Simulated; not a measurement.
# A low-energy model for TiSe2 (1H sheet): bands, U and J, part 2 of 2

Aim: U, U′ and J for the Ti d shell of TiSe2 (1H sheet).

Non-magnetic PBE, then constrained RPA, plane waves, PAW.

So far. Step 2 (PBE bands and orbital weights): The gap is indirect, with the least direct gap 0.33 eV higher. Step 3 (Constrained RPA: Ti d, bands c1 to c5, 6×6×1 mesh …): On the Ti d shell, screening brings the on-site interaction from 12.2 eV down to U = 2.01 eV.

### 4. Constrained RPA: Ti d + anion p, bands v6 to c5, 6×6×1 mesh, medium accuracy

Level of this step: constrained RPA on PBE, plane waves, PAW.

Input file input.yaml:

```yaml
crystal:
  lattice:
    - [-3.02516124, 1.74657765, 0.0]
    - [0.0, -3.49315531, 0.0]
    - [0.0, 0.0, 30.36808379]
  atoms:
    - { symbol: Ti, position: [0.0, 0.0, 0.3120989803] }
    - { symbol: Se, position: [0.3333333333, 0.6666666667, 0.3654048264] }
    - { symbol: Se, position: [0.3333333333, 0.6666666667, 0.2587931342] }
  periodic: [true, true, false]
kpoints:
  mp_grid: { grid: [9, 9, 1] }
hamiltonian:
  xc: pbe
scf:
  occupations: { method: gaussian, width: 0.08 }
  n_extra_bands: 19
  max_iter: 150
  lower_state_search: "off"
output:
  crpa:
    kmesh: [6, 6, 1]
    target_bands: [v6, c5]
    projections: [{ species: Ti, l: d, shell: 3 }, { species: Se, l: p, shell: 4 }]
  local_orbitals:
    kmesh: [12, 12, 1]
    orbitals: [{ species: Ti, l: d, shell: 3 }, { species: Se, l: p, shell: 4 }]
    window: { bands: [v6, c5] }
    seedname: lo
```

Started as:

```bash
> dft run input.yaml --threads 8 --pin off --max-ram 14745MiB --backend cpu --events-out ev --progress --plain --runs-dir out
```

Numbers of over 12 decimals in the logs are rounded to 6 here.

Log:

```text
[...]
Crystal: 3 atoms, lattice volume = 320.910 Å³
Basis set: ecut = 420 eV, 6239 PW (Γ)
Bands: 41, of which v1, the nominal top of the filled ones, is band 22 counted from 1 (21 counted from 0)
Symmetry: 12 space group operations
[...]
k-points: 12 of 81 (time reversal used)
[...]
SCF iter   1: F=—  HF=-13440.837461 eV  |F-HF|=—  |Δ(HF+E_count)|=         —  Δρ=2.95e-3  dr2=5.26e-2  ethr=1.77e-3  ⟨swp⟩=9.7  Hψ=3096  notcnv=0  defer=72
[...]
SCF iter   8: F=-13440.833636 eV  HF=-13440.833636 eV  |F-HF|=1.33e-8  |Δ(HF+E_count)|=   3.31e-8  Δρ=1.91e-6  dr2=9.29e-9  ethr=2.27e-10  ⟨swp⟩=19.2  Hψ=3644  notcnv=0
SCF 1 converged in 8 iterations: F = -13440.833636 eV  dr2 = 9.29e-9
[...]
cRPA screening: q 1/36
cRPA screening: q 2/36
cRPA screening: q 4/36 (q-point 3)
cRPA screening: q 6/36 (q-point 4)
cRPA screening: q 7/36
cRPA screening: q 11/36 (q-point 8)
cRPA screening: q 15/36 (q-point 9)
cRPA screening: q 19/36 (q-point 13)
cRPA screening: q 23/36 (q-point 14)
cRPA screening: q 27/36 (q-point 15)
cRPA screening: q 29/36 (q-point 18)
cRPA screening: q 31/36 (q-point 19)
cRPA screening: q 33/36 (q-point 20)
SCF converged after 8 iterations
Free energy (F): -13440.833636 eV
[...]
Internal energy: -13440.833636 eV  (E = F + TS)
E sigma→0 (E₀):  -13440.833636 eV
Fermi energy:    -5.870640 eV
[...]
--- Band table (eV; the first three rows and the last of 12) ---
  k-point 0: bands = [... 18 lower, -7.0325, -6.7392, -6.1711, -6.1711, -4.6845, -3.0473, -3.0473, -2.8606, ... 15 higher]
  k-point 1: bands = [... 18 lower, -6.9975, -6.9629, -6.3823, -6.2246, -4.7947, -3.3289, -3.2198, -3.0445, ... 15 higher]
  k-point 2: bands = [... 18 lower, -7.7523, -6.8242, -6.7896, -6.4360, -5.1660, -3.4973, -3.4211, -3.3406, ... 15 higher]
  k-point 11: bands = [... 18 lower, -9.1613, -8.5507, -8.1658, -6.7015, -4.9451, -4.0714, -3.1078, -2.9140, ... 15 higher]
  the weakly bound empty levels are not read free of the cell's end (no_gap_told)
[...]
χ-basis size per q: N_G = 1125..1191
[...]
Each shell's averages of U are screened by what lies outside the whole window alone: parameters of one model of all the shells.
[...]
screened: U = 8.9836 eV, U' = 8.0633 eV, J = 0.4625 eV
      screened, to within: U = 2.3e-2 eV, U' = 2.3e-2 eV, J = 7.8e-4 eV
      bare: V = 16.5921 eV, V' = 15.4482 eV, J = 0.5701 eV
    Site 1, 4P, 3 of 3 p orbitals (Wannier functions 6, 7, 8; wannier90's mr 1, 2, 3):
      screened: U = 6.4372 eV, U' = 5.5931 eV, J = 0.4322 eV
      screened, to within: U = 1.9e-2 eV, U' = 1.9e-2 eV, J = 9.0e-4 eV
      bare: V = 11.2301 eV, V' = 9.9768 eV, J = 0.6405 eV
    Site 2, 4P, 3 of 3 p orbitals (Wannier functions 9, 10, 11; wannier90's mr 1, 2, 3):
      screened: U = 6.4372 eV, U' = 5.5931 eV, J = 0.4322 eV
      screened, to within: U = 1.9e-2 eV, U' = 1.9e-2 eV, J = 9.0e-4 eV
      bare: V = 11.2301 eV, V' = 9.9768 eV, J = 0.6405 eV
[...]
```

Run time: 10 min. Hardware: 8 threads of Arm Neoverse V1, shared host; peak memory 3.5 GiB.

This step gave:

```
U                                                 : 8.984 eV
U prime (inter-orbital)                           : 8.063 eV
J                                                 : 0.4625 eV
bare V                                            : 16.59 eV
bare J                                            : 0.5701 eV
stated bound on U                                 : 0.02296 eV
U over bare V                                     : 0.5414
electrons in the window                           : 12
head of the constrained inverse dielectric matrix : 0.8278
least eigenvalue of the projection's overlap      : 0.7020
target functions                                  : 11
bands in the sums                                 : 54
r.m.s. miss of the model bands                    : 2.21e-4 eV
width of the target bands                         : 8.263 eV
weight of the projected orbitals in the window    : 0.9521
```

On the Ti d shell, screening brings the on-site interaction from 16.6 eV down to U = 8.98 eV.

Kanamori averages over each shell's functions. Crpa shells, by row:

```csv
site,element,shell,orbitals,U (eV),U' (eV),J (eV),bare V (eV),bare V' (eV),bare J (eV),bound on U (eV)
1,Ti,3D,5,8.984,8.063,0.4625,16.59,15.45,0.5701,0.02296
2,Se,4P,3,6.437,5.593,0.4322,11.23,9.977,0.6405,0.01815
3,Se,4P,3,6.437,5.593,0.4322,11.23,9.977,0.6405,0.01815
```

Projected local orbitals of the target window. Electronic bands along the path, in eV, zero at the Fermi level; v1 is the highest filled band, c1 the lowest empty one:

```csv
point,v4,v3,v2,v1,c1,c2,c3,c4
Γ,-1.16,-0.87,-0.30,-0.30,1.19,2.82,2.82,3.01
halfway,-2.13,-1.07,-0.87,-0.61,0.60,2.36,2.36,2.61
M,-2.85,-1.62,-0.73,-0.61,0.32,1.99,2.32,3.42
halfway,-2.80,-1.98,-1.84,-0.76,0.67,2.02,2.45,3.16
K,-3.29,-2.68,-2.30,-0.83,0.93,1.80,2.76,2.96
halfway,-2.30,-1.60,-1.18,-0.42,0.55,2.15,2.38,2.49
Γ,-1.16,-0.87,-0.30,-0.30,1.19,2.82,2.82,3.01
```

The same for Kohn-Sham, solved directly:

```csv
point,v4,v3,v2,v1,c1,c2,c3,c4
Γ,-1.16,-0.87,-0.30,-0.30,1.19,2.82,2.82,3.01
M,-2.85,-1.62,-0.73,-0.61,0.32,1.99,2.32,3.42
K,-3.29,-2.68,-2.30,-0.83,0.93,1.80,2.76,2.96
Γ,-1.16,-0.87,-0.30,-0.30,1.19,2.82,2.82,3.01
```

Onsite levels, by row:

```csv
orbital,level less Fermi level (eV)
Ti1 dz2,0.9611
Ti1 dxz,1.363
Ti1 dyz,1.363
Ti1 dx2-y2,0.8655
Ti1 dxy,0.8655
Se2 pz,-1.138
Se2 px,-1.115
Se2 py,-1.115
Se3 pz,-1.138
Se3 px,-1.115
Se3 py,-1.115
```

Largest distinct elements between sites. Hoppings, by row:

```csv
from,to,cell,distance (Å),t (eV)
Se2 pz,Se3 pz,0 0 0,3.238,1.261
Ti1 dxz,Se2 px,-1 -1 0,2.586,1.114
Se2 py,Se2 py,0 -1 0,3.493,0.8276
Ti1 dxy,Se3 py,-1 -1 0,2.586,-0.7453
Ti1 dyz,Se2 py,0 0 0,2.586,0.7348
Ti1 dxz,Se3 pz,-1 -1 0,2.586,0.678
Ti1 dyz,Se2 px,0 -1 0,2.586,-0.6567
Se2 px,Se2 px,1 0 0,3.493,0.6012
Se3 pz,Ti1 dyz,0 0 0,2.586,-0.5871
Se2 pz,Ti1 dx2-y2,1 1 0,2.586,0.5103
Se2 pz,Ti1 dz2,0 0 0,2.586,-0.4992
Se2 py,Ti1 dxy,0 0 0,2.586,-0.4792
```

### 5. The windows together

Times are wall times on 8 threads of Arm Neoverse V1, shared host, good to a factor of about two.

```csv
target,bands,functions,width (eV),bare V (eV),U (eV),U′ (eV),J (eV),U/V,time
Ti d,c1–c5,5,3.39,12.20,2.01,1.46,0.25,0.16,2.9 min
Ti d + anion p,v6–c5,11,8.26,16.59,8.98,8.06,0.46,0.54,10 min
```

### 6. Outcome

| Item | Value |
| --- | --- |
| Ti d | U 2.01 eV, U′ 1.46 eV, J 0.25 eV, bare V 12.2 eV |
| Ti d + anion p | U 8.98 eV, U′ 8.06 eV, J 0.46 eV, bare V 16.6 eV |
| method | constrained RPA on non-magnetic PBE, 6×6×1 mesh, static; search for lower states off |

What this shows: For Ti d, screening cuts the on-site interaction from 12.20 eV to 2.01 eV. U − 2J differs from U′ by +0.04 eV, so the Kanamori relation holds well. U is 0.59 times the width of the target bands. With the window Ti d + anion p U becomes 8.98 eV and the bare V 16.59 eV, so U/V goes from 0.16 to 0.54. The window Ti d is empty, so it holds no transition to leave out and its U is the fully screened RPA value. The parent state is non-magnetic and the interaction static (zero frequency); U depends on the window and the orbitals, so it belongs to this model alone. A window that holds the anion p bands defines a model with explicit ligands; its U belongs to that model and is not the U of DFT+U.

[Paths, hosts, dates, memory and timing lines, banners, echoed tables and standing remarks are left out of the program output.]

[Logs are printed without paths, hosts, clocks, repeated set-up lines and the standing remarks that a program may print on its own settings, such as how far it seeks lower states.]

[Runs of the session that timed out or met a known fault of the program may be left out.]

[Hosts, paths, dates, database ids (printed as entryN), source tags and the programs' standing remarks are cut or masked in the printed files.]
